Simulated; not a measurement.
# ScI3 (model cell, started as ReO3 type): a soft mode frozen in, part 2 of 2

Aim: this structure of ScI3 (model cell, started as ReO3 type) is to be tested for unstable modes, and one is followed downhill.

DFT PBEsol, scalar-relativistic, plane waves, PAW.

So far. Step 5 (Energy along the mode, all amplitudes (two of the runs …): The lowest of the steps tried is the last one, at 0.6 Å, 22.0 meV/atom below the parent; the bottom of the well need not coincide with a step. Step 7 (The new phase in its own primitive cell): The largest force component left is 0.020 meV/Å and the pressure is -0.001 GPa, within the tolerances set. The cell now holds 42.15 Å³/atom. The relaxed cell has a = 7.701, c = 5.686 Å (conventional setting).

The structure was built from a prototype and need not be the compound's stable phase.

### 8. Modes of the new phase, k-mesh 4×4×6

A relaxed structure may still be a saddle point, so its zone-centre modes are computed. The response to a homogeneous field gives the Born charges and the dielectric tensor.

File input.yaml:

```yaml
crystal:
  lattice:
    - [7.7005760731, 0.0, 0.0]
    - [0.0, 7.7005760731, 0.0]
    - [0.0, 0.0, 5.6858152004]
  atoms:
    - { symbol: Sc, position: [0.5, 0.5, 0.0] }
    - { symbol: Sc, position: [0.0, 0.0, 0.0] }
    - { symbol: I, position: [0.5, 0.5, 0.5] }
    - { symbol: I, position: [0.0, 0.0, 0.5] }
    - { symbol: I, position: [0.8262624112, 0.6737375888, 0.0] }
    - { symbol: I, position: [0.1737375888, 0.3262624112, 0.0] }
    - { symbol: I, position: [0.3262624112, 0.8262624112, 0.0] }
    - { symbol: I, position: [0.6737375888, 0.1737375888, 0.0] }
kpoints:
  mp_grid: { grid: [4, 4, 6] }
hamiltonian:
  xc: pbesol
scf:
  occupations: { method: fixed }
output:
  eigenvalues: true
phonons:
  method: dfpt
  dielectric: true
  rigid_motions: translations
```

Launch:

```
$ dft run input.yaml --threads 4 --pin off --max-ram 7168MiB --backend cpu --events-out ev --progress --plain --runs-dir out
```

Elapsed: 4.5 min, on 4 threads of Intel Xeon 6975P-C (Granite Rapids), shared host; peak memory 4.6 GiB.

Numbers from this step:

```
sum-rule residual before enforcement                    : 1.41e-4 eV/Å²
miss of the charge sum rule                             : 0.01123 e
estimated error of the dielectric tensor                : 0.02594
estimated error of the Born charges                     : 0.1003 e
point group                                             : 4/mmm
highest optical mode at the zone centre (no LO-TO term) : 215.3 cm⁻¹
lowest optical zone-centre mode                         : 30.03 cm⁻¹
mean high-frequency dielectric constant                 : 6.341
largest Born charge (third of the trace)                : 5.318 e
mean static dielectric constant                         : 31.63
top of the zone-centre spectrum with the field          : 240.5 cm⁻¹
```

Without the LO-TO term. Patterns of degenerate modes are one choice out of their space. The modes at Γ (shares of kinetic energy by element, %):

```
mode  frequency (cm⁻¹)  symmetry  Sc %  I %
   1               0.0  acoustic    11   89
   2               0.0  acoustic    11   89
   3               0.0  acoustic    11   89
   4              30.0        Eu     1   99
   5              30.0        Eu     1   99
   6              38.0       B1u     0  100
   7              40.8        Eu     4   96
   8              40.8        Eu     4   96
   9              43.9       A2u    49   51
  10              44.6        Eg     0  100
  11              44.6        Eg     0  100
  12              52.5       A1u    52   48
  13              64.8        Eu    29   71
  14              64.8        Eu    29   71
  15              68.5       A1g     0  100
  16              84.0       B2g     0  100
  17             108.8       B1g     0  100
  18             137.6       A2u    41   59
  19             137.9       A1u    48   52
  20             142.2       A2g     0  100
  21             148.3        Eu    58   42
  22             148.3        Eu    58   42
  23             215.3        Eu    98    2
  24             215.3        Eu    98    2
```

Displacements in mode 5 (30.0 cm⁻¹), the largest set to 1:
```
Sc1  0.00 -0.23  0.00
Sc2 -0.17 -0.15  0.00
I3   1.00  0.20  0.00
I4  -0.52  0.88  0.00
I5   0.12 -0.14  0.00
I6   0.12 -0.14  0.00
I7  -0.33 -0.34  0.00
I8  -0.33 -0.34  0.00
```

Displacements in mode 15 (68.5 cm⁻¹), the largest set to 1:
```
Sc1  0.00  0.00  0.00
Sc2  0.00  0.00  0.00
I3   0.00  0.00  0.00
I4   0.00  0.00  0.00
I5   1.00 -1.00  0.00
I6  -1.00  1.00  0.00
I7   1.00  1.00  0.00
I8  -1.00 -1.00  0.00
```

Optical modes at the zone centre, without and with the macroscopic field of the longitudinal modes; each column is sorted by frequency, so a row need not hold one and the same mode. Modes with and without the field, by row:

```
rank among optical modes  no field (cm⁻¹)  q along (1, 0, 0) (cm⁻¹)  q along (0, 0, 1) (cm⁻¹)
                       1               30                        30                        30
                       2               30                      31.2                        30
                       3               38                        38                        38
                       4             40.8                      40.8                      40.8
                       5             40.8                      41.8                      40.8
                       6             43.9                      43.9                      44.6
                       7             44.6                      44.6                      44.6
                       8             44.6                      44.6                      52.5
                       9             52.5                      52.5                      64.8
                      10             64.8                      64.8                      64.8
                      11             64.8                      68.5                      68.5
                      12             68.5                      72.7                      71.3
                      13               84                        84                        84
                      14            108.8                     108.8                     108.8
                      15            137.6                     137.6                     137.9
                      16            137.9                     137.9                     142.2
                      17            142.2                     142.2                     148.3
                      18            148.3                     148.3                     148.3
                      19            148.3                     212.5                     215.3
                      20            215.3                     215.3                     215.3
                      21            215.3                     235.5                     240.5
```

Born charge (rows field, columns displacement) (e), principal values of the symmetric part by kind of site:

```
atom  atoms with these values    low  middle   high   mean
 Sc1                        2   5.13    5.13   5.70   5.32
  I3                        2  -4.57   -0.45  -0.45  -1.82
  I5                        4  -4.08   -0.60  -0.56  -1.75
```

In full for Sc1:

```
 5.13 -0.86  0.00
 0.86  5.13  0.00
 0.00  0.00  5.70
```

High-frequency dielectric tensor:

```
6.41 0.00 0.00
0.00 6.41 0.00
0.00 0.00 6.19
```

Static dielectric tensor (ions relaxed, fixed cell):

```
22.50  0.00  0.00
 0.00 22.50  0.00
 0.00  0.00 49.90
```

Transverse modes. Infrared lines, with heights relative to the strongest:

```
position (cm⁻¹)  lines merged  relative intensity
             30             1                 0.9
             38             1                 0.0
             41             1                 1.0
             44             1                  17
             45             1                 0.0
             52             1                 0.0
             65             1                  10
             68             1                 0.0
             84             1                 0.0
            109             1                 0.0
            138             2                  52
            142             1                 0.0
            148             1                 100
            215             1                 1.4
```

Before it was imposed, the acoustic sum rule was missed by 1.4e-4 eV/Å² and the charge sum rule by 0.011 e. Small misses are needed for a sound result but don't prove that mesh and cutoff are converged. The lowest optical mode is real, 30.0 cm⁻¹.

The log warns of the k mesh: “the force constants stand on the 4×4×6 k-mesh, whose period is 12.31 times the interband length at k = (0.0000, 0.0000, 0.0000), direct gap 1.468 eV, under 14: take them and everything formed from them as unconverged”.

### 9. What came out

```yaml
unstable_mode_of_the_parent: q = (0, -0.5, -0.5), 30i cm⁻¹
depth_at_the_lowest_point_sampled: 22.0 meV/atom
largest_atomic_shift_at_that_point: 0.6 Å
space_group_reached_within_0p01_a: P4/mbm
energy_gained_over_the_parent_first_relaxation_on_the_mesh_of_the_frozen_mode: 47.4 meV/atom
volume_per_atom_phase_reached: 42.1 Å³
gap_on_the_k_mesh_phase_reached: 1.18 eV
lowest_optical_zone_centre_mode_phase_reached: 30.0 cm⁻¹
highest_optical_mode_at_the_zone_centre_no_lo_to_term_phase_reached: 215 cm⁻¹
```

What this shows: Along this mode the structure falls into P4/mbm, 47.4 meV/atom below the parent. At the parent's cell the well is 21.97 meV/atom deep on the steps tried, with its lowest point at a shift of 0.6 Å. That is the last step tried, so the steps alone don't bracket the bottom of the well. Relaxing atoms and cell changes the gain by +25.45 meV/atom against the lowest step (energies at zero smearing). The new phase has no imaginary mode at the zone centre of its cell; other wavevectors were not checked. Of the 4 patterns followed to their end from this parent, this one ends 78.2 meV/atom above the lowest, R-3c. Another end point lies within 1 meV/atom; how such a difference moves with mesh and cutoff was not tested. Each path keeps the symmetry of its pattern, so a lower phase may lie along a pattern not tried. With the field response the log warns that the k mesh is coarse for the force constants too, so the frequencies may not be converged. Spin-orbit coupling is left out, which can matter for the heavy elements here. The starting cell was built on a prototype and not taken from a measurement, so the phase need not exist.

[Logs are printed without paths, hosts, clocks, repeated set-up lines and the standing remarks that a program may print on its own settings, such as how far it seeks lower states.]

[Hosts, paths, dates, database ids (printed as entryN), source tags and the programs' standing remarks are cut or masked in the printed files.]
